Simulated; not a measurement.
# Simulated STM of Ag(110) with every third atom of each close-packed row removed, part 4 of 4

What would an STM show on Ag(110) with every third atom of each close-packed row removed at several biases?

Plane-wave DFT, PBEsol, built-in PAW (the session's first sound run).

So far, work function, upper face (eV): step 2 (relaxation, PBEsol) 4.31; step 3 (images and spectra, PBEsol) 4.27; step 4 (another functional: hamiltonian.xc = "lda") 4.56; step 5 (another functional: hamiltonian.xc = "rpbe") 3.96.

**7. A changed input: scf.convergence.dr2_threshold = 1e-06**

Level of this step: plane-wave DFT, PBEsol, built-in PAW; Tersoff-Hamann images.

Another changed input: it repeats the earlier run that gave the images with scf.convergence.dr2_threshold from 1e-09 to 1e-06; its output block differs too.

input.yaml

```yaml
crystal:
  lattice:
    - [4.09, 0.0, 0.0]
    - [0.0, 8.6762002052, 0.0]
    - [0.0, 0.0, 22.7841334701]
  atoms:
    - { symbol: Ag, position: [0.0, 1.7e-09, 0.3730666348] }
    - { symbol: Ag, position: [0.0, 0.3333333317, 0.3730666348] }
    - { symbol: Ag, position: [0.0, 0.6666666667, 0.3730666348] }
    - { symbol: Ag, position: [0.5, 0.1666666667, 0.4365333174] }
    - { symbol: Ag, position: [0.5, 0.5000000017, 0.4365333174] }
    - { symbol: Ag, position: [0.5, 0.8333333317, 0.4365333174] }
    - { symbol: Ag, position: [0.0, -0.0008924542, 0.496802965] }
    - { symbol: Ag, position: [0.0, 0.3342257875, 0.496802965] }
    - { symbol: Ag, position: [0.0, 0.6666666667, 0.5016847946] }
    - { symbol: Ag, position: [0.5, 0.1666666667, 0.5621700303] }
    - { symbol: Ag, position: [0.5, 0.5006320075, 0.5609957159] }
    - { symbol: Ag, position: [0.5, 0.8327013258, 0.5609957159] }
    - { symbol: Ag, position: [0.0, 0.0025820498, 0.6168599755] }
    - { symbol: Ag, position: [0.0, 0.3307512835, 0.6168599755] }
kpoints:
  mp_grid: { grid: [14, 8, 1] }
hamiltonian:
  xc: pbesol
scf:
  occupations: { method: fermi_dirac, width: 0.05 }
  convergence: { dr2_threshold: 1.0e-06 }
  n_extra_bands: 28
efield:
  axis: 3
  dipole_correction: true
  ramp_position: 0.97
  ramp_width: 0.06
output:
  band_densities: [{ e_range: [-1.0, 0] }, { e_range: [0, 1.0] }]
  write_potential: true
  write_density: true
  volumetric_format: npy
```

Run with:

```bash
> dft run input.yaml --threads 4 --pin off --max-ram 12288MiB --backend cpu --events-out ev --progress --plain --runs-dir out
```

Numbers of over 12 decimals in the logs are rounded to 6 here.

Log:

```text
[...]
Crystal: 14 atoms, lattice volume = 808.510 Å³
Basis set: ecut = 420 eV, 15725 PW (Γ)
Bands: 161, of which v1, the nominal top of the filled ones, is band 133 counted from 1 (132 counted from 0)
Symmetry: 4 space group operations
[...]
k-points: 40 of 112
[...]
SCF iter   1: F=—  HF=-105305.883410 eV  |F-HF|=—  |Δ(HF+E_count)|=         —  Δρ=4.64e-3  dr2=1.65e-1  ethr=1.77e-3  p=0.001 e·Å  D=2.92e-4 V/Å  ΔV_dip=-0.01 eV  dr2_dipole=1.74e-5  V_vac-E_F(+/−)=4.24/4.25 eV  ⟨swp⟩=6.7  Hψ=26135  notcnv=0  defer=394
[...]
SCF iter   7: F=-105305.851381 eV  HF=-105305.851381 eV  |F-HF|=6.78e-8  |Δ(HF+E_count)|=   2.64e-7  Δρ=2.74e-6  dr2=8.89e-8  ethr=3.76e-10  p=0.007 e·Å  D=1.63e-3 V/Å  ΔV_dip=-0.04 eV  dr2_dipole=2.61e-9  V_vac-E_F(+/−)=4.27/4.30 eV  ⟨swp⟩=17.2  Hψ=27186  notcnv=0
SCF 1 converged in 7 iterations: F = -105305.851381 eV  dr2 = 8.89e-8
[...]
SCF converged after 7 iterations
Free energy (F): -105305.851381 eV
[...]
Internal energy: -105305.814528 eV  (E = F + TS)
E sigma→0 (E₀):  -105305.832954 eV
Entropy (-TS):   -0.036853 eV (-2.632 meV/atom)
Fermi energy:    2.065413 eV
Dipole field:    D = 0.001663 V/Å  (p = 0.007433 e·Å, saw-weighted, corrected)
Work function:   Φ+ = 4.2652 eV   Φ− = 4.3031 eV
[...]
--- Band table (eV; the first three rows and the last of 40) ---
  k-point 0: bands = [... 129 lower, -0.5524, 0.1104, 0.2470, 1.0395, 2.6176, 2.6925, 3.3973, 4.7205, ... 24 higher]
  k-point 1: bands = [... 129 lower, -0.2648, -0.2007, 0.6355, 1.1482, 2.2832, 3.0143, 3.4904, 4.6317, ... 24 higher]
  k-point 2: bands = [... 129 lower, -0.4903, 0.3577, 0.9142, 1.5508, 2.0110, 3.2490, 3.6832, 3.8298, ... 24 higher]
  k-point 39: bands = [... 129 lower, 0.0394, 1.0390, 1.5735, 1.6466, 2.0381, 2.6956, 2.7340, 3.4860, ... 24 higher]
--- Band densities, each state counted as filled ---
  window                                       electrons  max residual (eV)  cut levels
  e_range: [-1, 0]                              4.053571             8.0e-5           0
  e_range: [0, 1]                               4.357143             5.0e-4           0
```

Wall time 98 s (4 threads of AMD EPYC 9R14 (Zen 4), shared host); peak memory 6.2 GiB.

Numbers from this step:

```
energy at zero smearing        : -105305.8330 eV
work function, upper face      : 4.265 eV
work function, lower face      : 4.303 eV
dipole along the normal        : 0.007433 e·Å
decay constant at -1 V         : 1.164 Å⁻¹
decay constant at +1 V         : 1.098 Å⁻¹
step between the vacuum levels : -0.03790 eV
```

Tip height over the top atom over a1 and a2. Constant current at the density 4.960e-04 e/Å^3, sample bias -1 V.

Values in Å, 12 rows by 16 columns, each cell a mean:
```
2.73 2.72 2.69 2.65 2.59 2.54 2.49 2.46 2.45 2.47 2.51 2.57 2.62 2.67 2.70 2.72
2.51 2.50 2.47 2.43 2.39 2.34 2.30 2.27 2.27 2.28 2.32 2.36 2.41 2.45 2.48 2.50
2.10 2.09 2.07 2.05 2.02 2.00 1.98 1.97 1.96 1.97 1.99 2.01 2.04 2.06 2.08 2.09
1.73 1.73 1.73 1.73 1.73 1.74 1.74 1.74 1.74 1.74 1.74 1.74 1.73 1.73 1.73 1.73
1.85 1.85 1.84 1.83 1.83 1.82 1.82 1.81 1.81 1.81 1.82 1.82 1.83 1.84 1.84 1.85
2.27 2.26 2.24 2.21 2.18 2.14 2.11 2.09 2.09 2.10 2.12 2.16 2.19 2.23 2.25 2.27
2.62 2.61 2.58 2.54 2.49 2.44 2.39 2.36 2.36 2.38 2.42 2.46 2.52 2.56 2.59 2.61
2.77 2.76 2.73 2.69 2.64 2.58 2.53 2.50 2.49 2.51 2.55 2.61 2.66 2.71 2.75 2.77
2.80 2.79 2.76 2.72 2.66 2.60 2.55 2.52 2.51 2.53 2.58 2.63 2.69 2.74 2.77 2.80
2.77 2.76 2.73 2.68 2.63 2.57 2.52 2.49 2.48 2.50 2.54 2.60 2.66 2.71 2.74 2.77
2.78 2.77 2.74 2.70 2.64 2.59 2.53 2.50 2.49 2.51 2.56 2.61 2.67 2.72 2.76 2.78
2.80 2.79 2.76 2.72 2.67 2.61 2.56 2.52 2.51 2.54 2.58 2.64 2.69 2.74 2.78 2.80
```
Columns: a1 from 0 to 0.967; rows upwards: a2 from 0 to 0.967.

Tip height over the top atom over a1 and a2. Constant current at the density 4.821e-04 e/Å^3, sample bias +1 V.

Ten even steps from '0' (1.73 Å) to '9' (2.80 Å), each cell a mean:
```
999998888877777777777888889999
888888877777666666677777888888
777777666666555555566666677777
555555555444444444444455555555
333333333333333333333333333333
111111111111222222211111111111
000000000011111111111000000000
000000000011111111111000000000
111111111122222222222111111111
333333333333333333333333333333
555555555444444444444455555555
777777766666655555666666777777
888888877777666666677777888888
999999888877777777777888899999
999999998888777777788889999999
999999998888777777788889999999
999999988887777777778888999999
999999988887777777778888999999
999999988887777777778888999999
999999988887777777778888999999
999999998888777777788889999999
999999998888777777788889999999
```
Columns: a1 from 0 to 0.967; rows upwards: a2 from 0 to 0.967.

```tsv
quantity	this run	earlier run	difference
work function, upper face (eV)	4.265	4.265	-2.1e-4
work function, lower face (eV)	4.303	4.303	3.7e-4
dipole along the normal (e·Å)	0.007433	0.007320	1.1e-4
decay constant at -1 V (Å⁻¹)	1.164	1.164	-6.0e-6
corrugation at -1 V, setpoint from 2.5 Å (Å)	1.150	1.150	4.1e-5
decay constant at +1 V (Å⁻¹)	1.098	1.098	-3.3e-6
corrugation at +1 V, setpoint from 2.5 Å (Å)	1.102	1.102	5.0e-5
```

What moves beyond 0.01 in its unit (for the dipole 0.5 % and 5e-5 e·Å, for corrugations under 0.1 Å a tenth of their size): dipole along the normal (+0.000112 e·Å).

**8. Outcome**

| Item | Value |
| --- | --- |
| work function | 4.27 eV |
| filled states, sample bias -0.3 V, setpoint the mean density at 2.5 Å | corrugation 1.0 Å, highest over Ag |
| filled states, sample bias -0.3 V, setpoint the mean density at 4 Å | corrugation 0.54 Å, highest over Ag |
| filled states, sample bias -1 V, setpoint the mean density at 2.5 Å | corrugation 1.1 Å, highest over Ag |
| filled states, sample bias -1 V, setpoint the mean density at 4 Å | corrugation 0.72 Å, highest 1.4 Å off the nearest upper atom (Ag) |
| filled states, sample bias -2 V, setpoint the mean density at 2.5 Å | corrugation 1.2 Å, highest over Ag |
| filled states, sample bias -2 V, setpoint the mean density at 4 Å | corrugation 0.79 Å, highest 1.4 Å off the nearest upper atom (Ag) |
| empty states, sample bias +0.3 V, setpoint the mean density at 2.5 Å | corrugation 0.93 Å, highest over Ag |
| empty states, sample bias +0.3 V, setpoint the mean density at 4 Å | corrugation 0.59 Å, highest over Ag |
| empty states, sample bias +1 V, setpoint the mean density at 2.5 Å | corrugation 1.1 Å, highest over Ag |
| empty states, sample bias +1 V, setpoint the mean density at 4 Å | corrugation 0.80 Å, highest 1.4 Å off the nearest upper atom (Ag) |
| empty states, sample bias +2 V, setpoint the mean density at 4 Å | corrugation 0.92 Å, highest 1.4 Å off the nearest upper atom (Ag) |

The bright spots lie over Ag or, by bias and height, over a site between the upper atoms in the filled states and over Ag or, by bias and height, over a site between the upper atoms in the empty states, with corrugations from 0.54 to 1.2 Å. Between 3 and 5 Å the density falls as exp(−2κz) with κ from 0.90 to 1.18 Å⁻¹, so the current drops by a factor of 6.1 to 11 per ångström. The Tersoff-Hamann model takes an s-wave tip and leaves out forces between tip and sample. Images nearer than 3 Å are at the edge of what it can describe. The in-plane cell was held at the value typed in, not relaxed. Spin-orbit coupling is left out, which matters for the bands of elements this heavy.

[Logs are printed without paths, hosts, clocks, repeated set-up lines and the standing remarks that a program may print on its own settings, such as how far it seeks lower states.]

[Hosts, paths, dates, database ids (printed as entryN), source tags and the programs' standing remarks are cut or masked in the printed files.]
